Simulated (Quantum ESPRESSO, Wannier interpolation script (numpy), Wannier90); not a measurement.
# 1T ReF2 monolayer: anomalous Hall and Nernst conductivities from Wannier functions, part 3 of 3

How large a transverse current does the Berry curvature of 1T ReF2 monolayer drive, and how does it follow the filling?

Quantum ESPRESSO and Wannier90; PBE with U = 0.75 eV on Re, plane waves, spinors with spin–orbit coupling; Wannier interpolation.

So far. Step 3 (Relaxation): Over 4 geometries the lattice constant goes from 2.731 to 2.723 Å and the thickness between the outer atoms from 3.27 to 3.26 Å; the total force ends at 0.011 eV/Å. Step 4 (SCF on spinors): The largest moment ends at 0.39 μB, far under the largest typed one.

## Step 11: Berry-phase sums

Level of this step: Wannier interpolation of PBE+U plane-wave DFT on spinors with spin-orbit coupling, PseudoDojo norm-conserving fully relativistic potentials; rigid bands, intrinsic parts; majority spin along the axis (Wannier interpolation script (numpy)).

The Berry curvature peaks sharply where spin–orbit coupling splits states near the Fermi energy, so the sum is repeated on finer meshes, and a temperature smooths the occupation step.

A script takes Wannier90's subspace and gauge as they are, with no iterations of its own, and reads the exact spin matrices. Pairs of states closer than 0.02 eV are damped in the spin and orbital sums (the key broadening serves the optics alone). Meshes are rounded to multiples of the Wannier mesh, and the results are averaged over the point group, which imposes its zeros and equalities. The cell holds 15.4 Å along the normal, vacuum included. Logs give S/cm of that cell; tables and results give the sheet's conductance, and components with a current or field along the normal have no meaning. The axis is that of the majority spin, which the programs print as a positive magnetization.

berry.in

```
seed = w
model = wannier90
reduce_mesh = true
fermi_energy = 0.89357
temperature = 100
threads = 4
electrons = 21
moments = -0.000 -0.000 0.389  -0.000 -0.000 0.080  -0.000 -0.000 0.080
meshes = 72 72 1  150 150 1  222 222 1
outer_window = -24.84 30.01
frozen_window = -24.84 3.89
broadening = 0.2
plane = -0.5 -0.5 -0.0  1 0 0  0 1 0
plane_points = 61
node_window = 0.2
node_mesh = 14
```

Run with:

```sh
python berry.py berry.in
```

The log of the run:

```text
Wannier interpolation of Berry-phase quantities

 bands 94, functions 28, k-points 36 (6 6 1), neighbours 8
 states in the outer window: 70 to 93; frozen: 24 to 28
 subspace: Omega_I = 17.9846 A^2 [...]; least singular value of the projections 2.54e-04; [...]; share on the trial orbitals 0.9431
 total spread 21.9529 A^2
   n      centre (A)                     spread (A^2)
   1    1.3514   -0.8138    7.6532     1.9795
   2   -1.3499    0.8132    7.7468     1.9794
   3    0.0000    0.0000    7.7001     1.0920
   4    0.0000    0.0000    7.6999     1.1023
   5   -0.0003   -0.0001    7.7001     1.0226
   6    0.0003    0.0001    7.6999     1.0430
[...]
sums are averaged over 12 operations of the point group (6 with time reversal)
 Fermi level of the model for 21 electrons at 100 K: 0.9350 eV (+41 meV from the typed one)
 model ready after 2 s

 anomalous Hall conductivity at the Fermi level (S/cm)
   mesh            T = 0: yz          zx          xy    |  T: yz          zx          xy       seconds   points summed
   72   72    1          0.0         0.0        -5.8  |         0.0         0.0       -12.0       2.1      5184
  150  150    1          0.0         0.0       -39.7  |         0.0         0.0       -33.7       1.0      2340
  222  222    1          0.0         0.0       -35.8  |         0.0         0.0       -32.9       2.0      4788
 mesh 72 72 1: spin Hall z:xy x:yz y:zx     206.6       6.7       7.1; orbital    1022.3    -323.9    -302.0; Nernst   0.000   0.000   0.877
 mesh 150 150 1: spin Hall z:xy x:yz y:zx     187.1       6.7       6.6; orbital    1004.7    -324.0    -301.9; Nernst   0.000   0.000   0.898
 mesh 222 222 1: spin Hall z:xy x:yz y:zx     188.3       6.8       6.7; orbital    1004.5    -323.9    -301.9; Nernst   0.000   0.000   0.880
 largest part removed by the averaging on the shifted mesh 72 72 1 (noise of model and mesh): ahc 0, shc 3, ohc 7

 at the Fermi level, T = 100 K: states below 21.000, density of states 2.162 /eV a cell
 anomalous Nernst conductivity yz zx xy (A/(m K)):     0.000     0.000     0.880
 plasma energies xx yy zz (eV):    2.882    2.882    0.000
 spin moment of the model (muB):    0.000    0.000    0.730
 orbital moment about the atoms (muB):   0.0000   0.0000  -0.3006
 spin Hall conductivity ((hbar/e) S/cm); rows current, columns field
   x         4.4        0.0        0.0
             0.0       -4.4        6.8
             0.0       -6.7        0.0
   y         0.0       -4.4       -6.8
            -4.4        0.0        0.0
             6.7        0.0        0.0
   z         0.0      188.3        0.0
          -188.3        0.0        0.0
             0.0        0.0        0.0
 orbital (atom-centred) Hall conductivity ((hbar/e) S/cm); rows current, columns field
   x       120.5        0.0        0.0
             0.0     -120.5     -323.9
             0.0      301.9        0.0
   y         0.0     -120.5      323.9
          -120.5        0.0        0.0
          -301.9        0.0        0.0
   z         0.0     1004.5        0.0
         -1004.5        0.0        0.0
             0.0        0.0        0.0
[...]
curvature map on 61 x 61 points: largest |Omega| x y z (A^2)        1.3        1.4       79.7

 touching points of neighbouring bands within 0.2 eV: 0 found (0 s; the search isn't exhaustive)
    k (fractional)              lower band  E-EF (eV)  Chern number

 done after 9 s
```

Elapsed: 9.7 s, on 4 threads of Arm Neoverse V1, shared host; peak memory 0.25 GiB; 26 s of CPU time.

Counting electrons on the dense mesh moves the Fermi energy by +41 meV from the typed one; the mesh and smearing of the self-consistent run and the miss of the model all enter. All sums of the script use the moved value.

The model follows the run's bands within 1.5 eV of the Fermi energy to 9.3 meV r.m.s. and 26 meV at worst, inside the 50 and 400 meV that were set as limits.

On the meshes from coarse to fine the Hall conductance at 100 K reads -0.048, -0.134 and -0.131 e²/h. The last step changes it by about 3 %.

On the meshes from coarse to fine the spin Hall component z:xy at 100 K reads 0.821, 0.744 and 0.749 (hbar/e) e²/h. The last step changes it by under 1 %.

T = 100 K, mesh [222, 222, 1]. Anomalous Hall conductivity, xy against shift of the Fermi energy, zero at the neutral filling:

```tsv
shift of the Fermi energy (eV)	anomalous Hall conductivity, xy (e²/h)
-1.50	-0.149
-1.35	0.087
-1.20	0.293
-1.05	0.554
-0.95	0.737
-0.80	0.956
-0.65	1.23
-0.50	1.51
-0.35	1.61
-0.20	1.79
-0.05	0.57
0.00	-0.131
0.05	-0.813
0.20	-1.85
0.35	-1.06
0.50	-0.347
0.65	1.81
0.80	1.93
0.95	1.35
1.05	0.816
1.20	0.932
1.35	2.81
1.50	1.99
```

T = 100 K, mesh [222, 222, 1]. The spin Hall conductivity, z:xy by shift of the Fermi energy, zero at the neutral filling:

```tsv
shift of the Fermi energy (eV)	spin Hall conductivity, z:xy ((hbar/e) e²/h)
-1.50	-0.683
-1.40	-0.633
-1.35	-0.644
-1.25	-0.708
-1.20	-0.762
-1.10	-0.888
-1.00	-1.04
-0.95	-1.08
-0.85	-1.07
-0.75	-0.984
-0.70	-0.923
-0.60	-0.756
-0.55	-0.656
-0.45	-0.36
-0.35	-0.057
-0.30	0.082
-0.20	0.364
-0.10	0.638
-0.05	0.716
0.00	0.749
0.05	0.773
0.10	0.724
0.20	0.441
0.30	-0.157
0.35	-0.615
0.45	-1.26
0.55	-1.99
0.60	-2.66
0.70	-1.65
0.75	-1.20
0.85	-0.243
0.95	0.597
1.00	1.51
1.10	1.38
1.20	1.41
1.25	1.38
1.35	1.15
1.40	0.839
1.50	0.439
```

Sign(Ω) log10(1 + |Ω|/Å²), Ω along z of the filled states over k along [1.0, 0.0, 0.0] and k along [0.0, 1.0, 0.0].

Ten even steps from '0' (-1.19) to '9' (0.96), each cell a mean:
```
555966444577755555866444669555
456867544456786554777644576854
888878654456788888968866678778
767778655555577787677767877776
566675333444433577665445776445
444554103222132135554444577544
444455226764467623554444578865
655555316765556762355445676766
866655313555555554324556769778
587764216555555555552246879444
558876126755555555566514878655
555878415665555555557621578855
444977642255555555555512467785
877967655422555555555313555668
677576554553267655567613554557
568875444455336764466622554444
445775444455531221122301455444
544677544566775333444333677665
676678767776787765555556877767
877876668759888877654456878888
458675446777445687654445778654
555966444668555557775444669555
```
Columns: k along [1.0, 0.0, 0.0] from -0.5 to 0.5; rows upwards: k along [0.0, 1.0, 0.0] from -0.5 to 0.5.

## Step 12: Size in conductance quanta

The log gives -32.9 S/cm for a cell 15.40 Å high. A sheet's conductance is that value times the height: -32.9 S/cm × 15.40×10⁻⁸ cm = -0.507×10⁻⁵ S. One quantum is e²/h = 3.874×10⁻⁵ S, so the sheet carries -0.131 e²/h, whatever the vacuum.

## Step 13: Outcome

```yaml
state: ferromagnetic
anomalous_hall_conductivity_at_100_k_sigma_xy: -0.131 e²/h
anomalous_nernst_conductivity_at_100_k: 1.4 nA/K, in doubt
spin_hall_conductivity_z_xy_spin_current_field_at_100_k: 0.749 (hbar/e) e²/h
wannier_functions: 28, miss along the path 9.3 meV r.m.s. near the Fermi energy
```

In words: At 100 K the intrinsic Hall conductivity of the sheet is -0.131 e²/h. The spin Hall conductivity z:xy is 0.749 (hbar/e) e²/h. Within ±1.0 eV this spin Hall component is largest in size, about -2.7, with the Fermi energy shifted by 0.60 eV, and it changes sign in that range; away from zero shift the mesh wasn't checked. In doubt: the Nernst value (not checked against a second model). A shift of the Fermi energy by ±0.1 eV moves the largest component between -1.34 and 1.12 e²/h, so doping, disorder or another functional can change it much. The curve is so steep there that the model's miss of 9.3 meV alone stands for about 0.13 e²/h. The curvature on the map reaches about 80 Å². In the results only the spin Hall component with the spin along the moments is given; where spin–orbit splittings are small, it also hangs on the damping of close pairs (0.02 eV here). Only the intrinsic part is computed; wherever there are carriers, scattering adds side-jump and skew parts of either sign. The moments ended far under the typed ones, so the state and its Hall response may hang strongly on the settings.

[Logs and program files are shortened in this print: banners, set-up blocks, solver, clock and traceback lines can be left out without a mark of their own.]

[Logs are printed without paths, hosts, clocks, repeated set-up lines and the standing remarks that a program may print on its own settings, such as how far it seeks lower states.]

[Hosts, paths, dates, database ids (printed as entryN), source tags and the programs' standing remarks are cut or masked in the printed files.]

[Where a cell is said to come from a database of computed structures, the database is the Materials Project.]

[Lattice constants of own cells that a recipe calls measured were typed without a cited source.]

[This study's Quantum ESPRESSO runs used version 7.5.]
